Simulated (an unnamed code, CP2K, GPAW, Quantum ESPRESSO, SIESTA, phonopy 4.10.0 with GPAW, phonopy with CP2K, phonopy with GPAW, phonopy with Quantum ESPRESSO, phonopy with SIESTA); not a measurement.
# PbC (F-43m): zone-centre modes from displaced atoms, part 3 of 3

Is this structure of PbC (F-43m) stable at the zone centre, and do the programs agree?

Quantum ESPRESSO 7.5; DFT LDA, scalar-relativistic, plane waves, JTH PAW pseudopotentials (first level; the others are named where they enter).

So far, highest optical zone-centre mode (no LO-TO term) (cm⁻¹): step 5 (from forces to phonons, Quantum ESPRESSO LDA (own cell)) 479; step 8 (from forces to phonons, SIESTA LDA SZP (own cell)) 507; step 12 (from forces to phonons, CP2K LDA DZVP-MOLOPT-SR-GTH (own cell)) 522.

The structure was built from a prototype and need not be the compound's stable phase.

### Step 14. Displaced cells, GPAW LDA szp(dzp)

Atomic orbitals (szp(dzp)) on a grid make a smaller and less complete basis than plane waves.

This step: DFT LDA, scalar-relativistic, numerical atomic orbitals (szp(dzp)), GPAW PAW setups (GPAW 26.7.0).

forces.py

```python
import os
import numpy as np
from ase.io import read, write
from gpaw import GPAW, FermiDirac
from glob import glob
from ase.parallel import parprint, world

def calculator(label):
    return GPAW(mode='lcao', basis='szp(dzp)', h=0.14, xc='LDA', kpts={'size': (14, 14, 14), 'gamma': True},
                occupations=FermiDirac(0.1), convergence={'density': 1e-7}, maxiter=200, txt=label + '.txt')

forces = []
for name in sorted(glob('POSCAR-*')):
    atoms = read(name, format='vasp')
    atoms.calc = calculator(name.replace('POSCAR', 'disp'))
    forces.append(atoms.get_forces())
    parprint(name, 'energy', round(atoms.get_potential_energy(), 6), 'eV  largest force', round(float(abs(forces[-1]).max()), 5), 'eV/A', flush=True)
if world.rank == 0:
    np.save('forces.npy', np.array(forces))
```

POSCAR

```
Pb C 
 1.0000000000000000
     0.0000000000000000    2.6141411000000008    2.6141410999999999
     2.6141410999999999    0.0000000000000000    2.6141411000000003
     2.6141410999999999    2.6141411000000008    0.0000000000000000
 Pb  C  
   1   1
Direct
  0.0000000000000000  0.0000000000000000  0.0000000000000000
  0.2500000000000000  0.2500000000000000  0.2499999999999999
```

displace.py

```python
import phonopy
from phonopy.interface.calculator import read_crystal_structure, write_supercells_with_displacements

cell, info = read_crystal_structure('POSCAR', interface_mode='vasp')
ph = phonopy.Phonopy(cell, supercell_matrix=[1, 1, 1], primitive_matrix='P')
ph.generate_displacements(distance=0.02)
write_supercells_with_displacements('vasp', ph.supercell, ph.supercells_with_displacements)
ph.save('phonopy_disp.yaml')
print(len(ph.supercells_with_displacements), 'displaced supercells of', len(ph.supercell), 'atoms')
```

Command:

```console
$ python displace.py
$ mpirun -n 4 gpaw python forces.py
```

Log:

```text
POSCAR-001 energy -10.741194 eV  largest force 0.153 eV/A
POSCAR-002 energy -10.740659 eV  largest force 0.15627 eV/A
```

Numbers from this step:

```yaml
net_force_left_over_by_displaced_cell: 0.00554, 0.00181 eV/Å
```

The largest force component is 0.16 eV/Å.

### Step 15. From forces to phonons, GPAW LDA szp(dzp)

phonons.py

```python
import numpy as np
import phonopy

ph = phonopy.load('phonopy_disp.yaml', produce_fc=False, is_nac=False)
f = np.load('forces.npy')
ph.forces = f - f.mean(axis=1, keepdims=True)
ph.produce_force_constants()
ph.symmetrize_force_constants()
ph.run_qpoints([[0, 0, 0]])
print('THz', np.round(ph.qpoints.frequencies[0], 3))
ph.set_irreps([0, 0, 0], degeneracy_tolerance=0.05)
ph.show_irreps()
```

Command:

```console
$ python phonons.py
```

Log:

```text
THz [-0.    -0.    -0.    15.251 15.251 15.251]

-------------------------------
  Irreducible representations
-------------------------------
q-point: [0. 0. 0.]
Point group: -43m
Point group at q-point: -43m

Original rotation matrices:

     1         2         3         4         5         6
 --------  --------  --------  --------  --------  --------
  1  0  0   0  1  0   0  0  1  -1 -1 -1  -1 -1 -1   1  0  0
  0  1  0   0  0  1  -1 -1 -1   1  0  0   0  0  1  -1 -1 -1
  0  0  1  -1 -1 -1   1  0  0   0  1  0   0  1  0   0  0  1

     7         8         9        10        11        12
 --------  --------  --------  --------  --------  --------
[...]
13        14        15        16        17        18
 --------  --------  --------  --------  --------  --------
[...]
19        20        21        22        23        24
[...]
Transformation matrix:

 0.000  0.500  0.500
-0.500 -0.500  0.000
 0.500  0.000  0.500

Rotation matrices after transformation matrix:

     E        S4        C2        S4        C2        sgd
[...]
C2        sgd       C3        sgd       C3        S4
[...]
C3        sgd       C3        S4        C3        S4
 --------  --------  --------  --------  --------  --------
[...]
C3        sgd       C3        sgd       C3        S4
 --------  --------  --------  --------  --------  --------
[...]
0  0  1   0  0 -1   0  0 -1   0  0  1   0  0 -1   0  0  1
 -1  0  0   0 -1  0   1  0  0   0  1  0  -1  0  0   0 -1  0

Character table:

  1 (  -0.000): T2
    ( 3,   0.0) ( 1, 180.0) ( 1, 180.0) ( 1, 180.0) ( 1, 180.0) ( 1,   0.0)
    ( 1, 180.0) ( 1,   0.0) ( 0,   0.0) ( 1,   0.0) ( 0,   0.0) ( 1, 180.0)
    ( 0,   0.0) ( 1,   0.0) ( 0,   0.0) ( 1, 180.0) ( 0,   0.0) ( 1, 180.0)
[...]
4 (  15.251): T2
[...]
( 0,   0.0) ( 1,   0.0) ( 0,   0.0) ( 1, 180.0) ( 0,   0.0) ( 1, 180.0)
    ( 0,   0.0) ( 1,   0.0) ( 0,   0.0) ( 1,   0.0) ( 0,   0.0) ( 1, 180.0)
```

Worked out from the results:

```
highest optical zone-centre mode (no LO-TO term) : 508.7 cm⁻¹
lowest optical zone-centre mode                  : 508.7 cm⁻¹
```

No LO-TO term; unit eigenvectors of the mass-weighted matrix. The modes at Γ (shares of kinetic energy by element, %):

| mode | frequency (cm⁻¹) | symmetry | Pb % | C % |
| --- | --- | --- | --- | --- |
| 1 | 0.0 | T2 | 95 | 5 |
| 2 | 0.0 | T2 | 95 | 5 |
| 3 | 0.0 | T2 | 95 | 5 |
| 4 | 508.7 | T2 | 5 | 95 |
| 5 | 508.7 | T2 | 5 | 95 |
| 6 | 508.7 | T2 | 5 | 95 |

The highest optical mode goes from 479 cm⁻¹ in the first level to 509 cm⁻¹ in the same cell.

### Step 16. The two compared: Quantum ESPRESSO LDA JTH PAW 50 (own cell) and GPAW LDA szp(dzp)

Worked out from the results:

* root-mean-square difference: 29.48 cm⁻¹
* largest difference: 29.48 cm⁻¹

Optical modes, paired by symmetry label. Frequencies side by side, by row:

| q (reciprocal lattice) | mode | Quantum ESPRESSO LDA JTH PAW 50 (own cell) (cm⁻¹) | GPAW LDA szp(dzp) (cm⁻¹) |
| --- | --- | --- | --- |
| 0 0 0 | 4 | 479.2 | 508.7 |
| 0 0 0 | 5 | 479.2 | 508.7 |
| 0 0 0 | 6 | 479.2 | 508.7 |

The largest difference on the solved modes is 29.5 cm⁻¹, 6.2 % of the first level's highest frequency, on a mode that goes from 479 to 509 cm⁻¹.

### Step 17. The ladder

Results are set side by side.

Optical modes at the zone centre, no LO-TO term. Levels:

| level | volume (Å³/atom) | highest (cm⁻¹) | median (cm⁻¹) | lowest optical (cm⁻¹) | imaginary modes |
| --- | --- | --- | --- | --- | --- |
| Quantum ESPRESSO LDA JTH PAW 50 (own cell) | 17.86 | 479.2 | 479.2 | 479.2 | 0 |
| SIESTA LDA SZP (own cell) | 18.36 | 506.6 | 506.6 | 506.6 | 0 |
| CP2K LDA DZVP-MOLOPT-SR-GTH 800 (own cell) | 16.97 | 522.4 | 522.4 | 522.4 | 0 |
| GPAW LDA szp(dzp) | 17.86 | 508.7 | 508.7 | 508.7 | 0 |

The highest mode spans 479.2 to 522.4 cm⁻¹ over the rows.

### Step 18. Outcome

```yaml
space_group_after_relaxation: F-43m
highest_and_lowest_optical_mode_quantum_espresso_lda_jth_paw_50_own_cell: 479 and 479 cm⁻¹
highest_and_lowest_optical_mode_siesta_lda_szp_own_cell: 507 and 507 cm⁻¹
highest_and_lowest_optical_mode_cp2k_lda_dzvp_molopt_sr_gth_800_own_cell: 522 and 522 cm⁻¹
highest_and_lowest_optical_mode_gpaw_lda_szp_dzp: 509 and 509 cm⁻¹
highest_optical_zone_centre_mode_no_lo_to_term_first_level: 479.2 cm⁻¹
```

In words: With Quantum ESPRESSO LDA the optical modes of PbC at the zone centre lie at 479 cm⁻¹, so it is stable at Γ. In the first level's cell, GPAW LDA szp(dzp) misses Quantum ESPRESSO LDA JTH PAW 50 by 6.2 % of its highest frequency (root mean square). Each in its own relaxed cell, SIESTA LDA SZP misses Quantum ESPRESSO LDA JTH PAW 50 by 5.7 %, and CP2K LDA DZVP-MOLOPT-SR-GTH 800, the farthest, misses it by 9.0 % of its highest frequency (root mean square). Of the further levels SIESTA LDA SZP (own cell) and GPAW LDA szp(dzp) stand closest, 0.44 % apart by the same measure, nearer to each other than either is to the first. No row of the table has an imaginary mode at the zone centre; other wavevectors were not solved. These are harmonic frequencies at zero temperature: anharmonic shifts and linewidths and thermal expansion are left out. Spin-orbit coupling is left out, which can matter for the heavy elements here. In a metal the frequencies hang on the k mesh and the smearing, most of all near Kohn anomalies. The unnamed code's run uses PAW files made for PBE under another functional. The structure is a hypothetical one, built on a prototype. The electrons are smeared by 0.0999611 and 0.1 eV in the forces, which acts like an electron temperature; in a metal or semimetal, modes can move by several per cent with it and with the k mesh.

[Host names and launcher messages were left out of these logs when they were recorded.]

[Logs are printed without paths, hosts, clocks, repeated set-up lines and the standing remarks that a program may print on its own settings, such as how far it seeks lower states.]

[Hosts, paths, dates, database ids (printed as entryN), source tags and the programs' standing remarks are cut or masked in the printed files.]
